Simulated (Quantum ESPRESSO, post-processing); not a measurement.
# H-GeGe-H chair, 1 layer, stepped through the field along the normal, part 4 of 4

Wanted: a table for H-GeGe-H chair, 1 layer against the field along the normal, and what can be fitted to it.

Quantum ESPRESSO 7.5; plane-wave DFT, PBE, GBRV ultrasoft pseudopotentials.

So far. Step 2 (Relaxing cell and ions of the reference):  The last row is no step: it is a fresh SCF in the final cell with a new plane-wave basis, -1 meV from the row before. Step 5 (Bands along a path, 0 V/Å): Along this path the valence top lies at Γ and the conduction bottom at Γ.

## (7) Self-consistent run, 0.4 V/Å

m9.scf.in

```
&control
  prefix = 'm9.scf'
  outdir = './out'
  pseudo_dir = './pseudo'
  calculation = 'scf'
  tprnfor = .true.
  tefield = .true.
  dipfield = .true.
/
&system
  ibrav = 0
  nat = 4
  ntyp = 2
  ecutwfc = 40
  ecutrho = 200
  occupations = 'smearing'
  smearing = 'fd'
  degauss = 0.002
  edir = 3
  emaxpos = 0.97
  eopreg = 0.04
  eamp = 0.00777876
  nbnd = 21
/
&electrons
  conv_thr = 1e-09
  mixing_beta = 0.4
  electron_maxstep = 120
  mixing_mode = 'plain'
  startingpot = 'file'
/
ATOMIC_SPECIES
  H   1.0080  h_pbe_v1.4.uspp.F.UPF
  Ge  72.6300  ge_pbe_v1.4.uspp.F.UPF
CELL_PARAMETERS angstrom
  4.03926046100000 0.00000000000000 0.00000000000000
  -2.01963023100000 3.49810217200000 0.00000000000000
  0.00000000000000 0.00000000000000 20.82000000000000
ATOMIC_POSITIONS crystal
  H   0.666666666700 0.333333333300 0.407720857200
  Ge  0.666666666700 0.333333333300 0.482171817500
  Ge  0.333333333300 0.666666666700 0.517828182500
  H   0.333333333300 0.666666666700 0.592279142800
K_POINTS automatic
  6 6 1 0 0 0
```

Command:

```
$ cp -r out/m0.scf.save out/m9.scf.save
$ OMP_NUM_THREADS=1 mpirun -n 4 pw.x -nk 2 -in m9.scf.in > m9.scf.out
```

The program printed:

```text
[banner, memory and clock lines left out]
Program PWSCF v.7.5 starts
[...]
number of electrons       =        30.00
     number of Kohn-Sham states=           21
     kinetic-energy cutoff     =      40.0000  Ry
     charge density cutoff     =     200.0000  Ry
[...]
number of k points=    20  Fermi-Dirac smearing, width (Ry)=  0.0020
[...]
Dense  grid:    94761 G-vectors     FFT dimensions: (  36,  36, 180)
[...]
The initial density is read from file :
[...]
negative rho (up, down):  2.087E-04 0.000E+00
[...]
Starting wfcs are   20 randomized atomic wfcs +    1 random wfcs
[...]
negative rho (up, down):  2.046E-04 0.000E+00
[...]
estimated scf accuracy    <       0.03034313 Ry
[...]
negative rho (up, down):  2.051E-04 0.000E+00
[...]
estimated scf accuracy    <       0.02761036 Ry
[...]
negative rho (up, down):  2.059E-04 0.000E+00
[...]
estimated scf accuracy    <       0.00003110 Ry
[...]
negative rho (up, down):  2.064E-04 0.000E+00
[...]
estimated scf accuracy    <       0.00000542 Ry
[...]
negative rho (up, down):  2.068E-04 0.000E+00
[...]
estimated scf accuracy    <       0.00000031 Ry
[...]
negative rho (up, down):  2.069E-04 0.000E+00
[...]
estimated scf accuracy    <       0.00000001 Ry
[...]
negative rho (up, down):  2.069E-04 0.000E+00
[...]
estimated scf accuracy    <          2.5E-09 Ry
[...]
negative rho (up, down):  2.069E-04 0.000E+00
[...]
Computed dipole along edir(3) :
        Dipole                0.2257 Ry au,          0.5736 Debye
        Dipole field          0.0014 Ry au,
        E field amplitude [Ha a.u.]:  7.7788E-03
        Potential amp.        0.4797 Ry
        Total length         37.7703 bohr
[...]
the Fermi energy is    -2.1818 ev
!    total energy              =    -429.60453574 Ry
     estimated scf accuracy    <          3.1E-10 Ry
     smearing contrib. (-TS)   =      -0.00000000 Ry
     internal energy E=F+TS    =    -429.60453574 Ry
[...]
one-electron contribution =   -1408.22972865 Ry
     hartree contribution      =     719.59871886 Ry
     xc contribution           =    -117.96303815 Ry
     ewald contribution        =     376.99270064 Ry
     electric field correction =      -0.00318844 Ry
     convergence has been achieved in   8 iterations
     negative rho (up, down):  2.069E-04 0.000E+00
[...]
Total force =     0.005053     Total SCF correction =     0.000180
[...]
```

Elapsed: 9.9 s, on 4 MPI ranks of AMD EPYC 9R14 (Zen 4), shared host; peak memory 0.39 GiB; 39 s of CPU time.

Read from the output:

| Quantity | Value |
| --- | --- |
| free energy | -5845.0675 eV |
| Fermi energy | -2.182 eV |
| dipole along the normal | 0.1194 e·Å |
| valence top, on the run's zero | -2.749 eV |
| conduction bottom, on the run's zero | -1.631 eV |
| gap by band count | 1.118 eV |

## (8) SCF with pw.x, -0.4 V/Å

m10.scf.in, as its differences from the input of step 7:

```diff
@@ -1,3 +1,3 @@
 &control
-  prefix = 'm9.scf'
+  prefix = 'm10.scf'
   outdir = './out'
@@ -21,3 +21,3 @@
   eopreg = 0.04
-  eamp = 0.00777876
+  eamp = -0.00777876
   nbnd = 21
```

Command:

```
$ cp -r out/m0.scf.save out/m10.scf.save
$ OMP_NUM_THREADS=1 mpirun -n 4 pw.x -nk 2 -in m10.scf.in > m10.scf.out
```

The program printed:

```text
[banner, memory and clock lines left out]
Program PWSCF v.7.5 starts
[...]
number of electrons       =        30.00
     number of Kohn-Sham states=           21
     kinetic-energy cutoff     =      40.0000  Ry
     charge density cutoff     =     200.0000  Ry
[...]
number of k points=    20  Fermi-Dirac smearing, width (Ry)=  0.0020
[...]
Dense  grid:    94761 G-vectors     FFT dimensions: (  36,  36, 180)
[...]
The initial density is read from file :
[...]
negative rho (up, down):  2.087E-04 0.000E+00
[...]
Starting wfcs are   20 randomized atomic wfcs +    1 random wfcs
[...]
negative rho (up, down):  2.046E-04 0.000E+00
[...]
estimated scf accuracy    <       0.03034076 Ry
[...]
negative rho (up, down):  2.050E-04 0.000E+00
[...]
estimated scf accuracy    <       0.02782092 Ry
[...]
negative rho (up, down):  2.059E-04 0.000E+00
[...]
estimated scf accuracy    <       0.00002778 Ry
[...]
negative rho (up, down):  2.064E-04 0.000E+00
[...]
estimated scf accuracy    <       0.00000366 Ry
[...]
negative rho (up, down):  2.068E-04 0.000E+00
[...]
estimated scf accuracy    <       0.00000026 Ry
[...]
negative rho (up, down):  2.069E-04 0.000E+00
[...]
estimated scf accuracy    <       0.00000002 Ry
[...]
negative rho (up, down):  2.069E-04 0.000E+00
[...]
estimated scf accuracy    <          1.7E-09 Ry
[...]
negative rho (up, down):  2.069E-04 0.000E+00
[...]
Computed dipole along edir(3) :
        Dipole               -0.2257 Ry au,         -0.5736 Debye
        Dipole field         -0.0014 Ry au,
        E field amplitude [Ha a.u.]: -7.7788E-03
        Potential amp.       -0.4797 Ry
        Total length         37.7703 bohr
[...]
the Fermi energy is    -2.3174 ev
!    total energy              =    -429.60453574 Ry
     estimated scf accuracy    <          2.8E-10 Ry
     smearing contrib. (-TS)   =      -0.00000000 Ry
     internal energy E=F+TS    =    -429.60453574 Ry
[...]
one-electron contribution =   -1408.22972967 Ry
     hartree contribution      =     719.59871962 Ry
     xc contribution           =    -117.96303789 Ry
     ewald contribution        =     376.99270064 Ry
     electric field correction =      -0.00318843 Ry
     convergence has been achieved in   8 iterations
     negative rho (up, down):  2.069E-04 0.000E+00
[...]
Total force =     0.005049     Total SCF correction =     0.000174
[...]
```

Elapsed: 9.9 s, on 4 MPI ranks; peak memory 0.39 GiB; 39 s of CPU time.

Read from the output:

```
Fermi energy                         : -2.317 eV
dipole along the normal              : -0.1194 e·Å
valence top, on the run's zero       : -2.885 eV
conduction bottom, on the run's zero : -1.767 eV
```

## (9) The series side by side

The series in one table, energies over the lowest:

```csv
the field along the normal,dipole (e Å),gap along the path (eV),"upper vacuum line at the top atoms, over the zero (eV)","lower vacuum line at the bottom atoms, over the zero (eV)",energy (eV)
-0.4 V/Å,-0.1194,1.118,4.889,4.897,0.0000
-0.3 V/Å,-0.08946,1.12,4.885,4.892,0.0104
-0.2 V/Å,-0.05963,1.121,4.883,4.888,0.0179
-0.1 V/Å,-0.02981,1.121,4.882,4.885,0.0224
-0.05 V/Å,-0.01491,1.122,4.882,4.884,0.0235
0 V/Å,-0,1.122,4.883,4.883,0.0239
0.05 V/Å,0.01491,1.122,4.884,4.882,0.0235
0.1 V/Å,0.02981,1.121,4.885,4.882,0.0224
0.2 V/Å,0.05963,1.121,4.888,4.883,0.0179
0.3 V/Å,0.08952,1.12,4.892,4.886,0.0104
0.4 V/Å,0.1194,1.118,4.897,4.889,0.0000
```

## (10) By hand

4πα/A = 180.95 × 0.2981 e Å²/V / 14.130 Å² = 3.82 Å.

In linear response the energy changes by −(p₀ + p)E/2: at 0.2 V/Å, −(-0.0000 + 0.0596) × 0.2/2 = -0.0060 eV; the runs give -0.0060 eV.

## (11) Summary of results

| Quantity | Value |
| --- | --- |
| 4πα/A from the weak fields | 3.82 Å |
| gap along the path, at -0.4 V/Å and at 0.4 V/Å | 1.12, 1.12 eV |
| upper vacuum line at the top atoms, over the zero, at -0.4 V/Å and at 0.4 V/Å | 4.89, 4.90 eV |
| lower vacuum line at the bottom atoms, over the zero, at -0.4 V/Å and at 0.4 V/Å | 4.90, 4.89 eV |

What this shows: The series holds 11 members; 4πα/A from the weak fields: 3.82 Å (PBE, GBRV ultrasoft). The strongest fields leave the weak-field line by 0.1 % of the induced dipole. From -0.4 V/Å to 0.4 V/Å the gap along the path stays within 0.003 eV. From -0.4 V/Å to 0.4 V/Å the upper vacuum line at the top atoms, over the zero stays within 0.015 eV. From -0.4 V/Å to 0.4 V/Å the lower vacuum line at the bottom atoms, over the zero stays within 0.015 eV. Ions are held; semilocal gaps are too small; in strong fields empty levels can belong to the vacuum.

[Logs are printed without paths, hosts, clocks, repeated set-up lines and the standing remarks that a program may print on its own settings, such as how far it seeks lower states.]

[Hosts, paths, dates, database ids (printed as entryN), source tags and the programs' standing remarks are cut or masked in the printed files.]

[Maps of the electrostatic potential energy from the unnamed code leave out the sawtooth potential of an applied field or a dipole correction, so their vacuum need not be flat; planar profiles and work functions include it.]
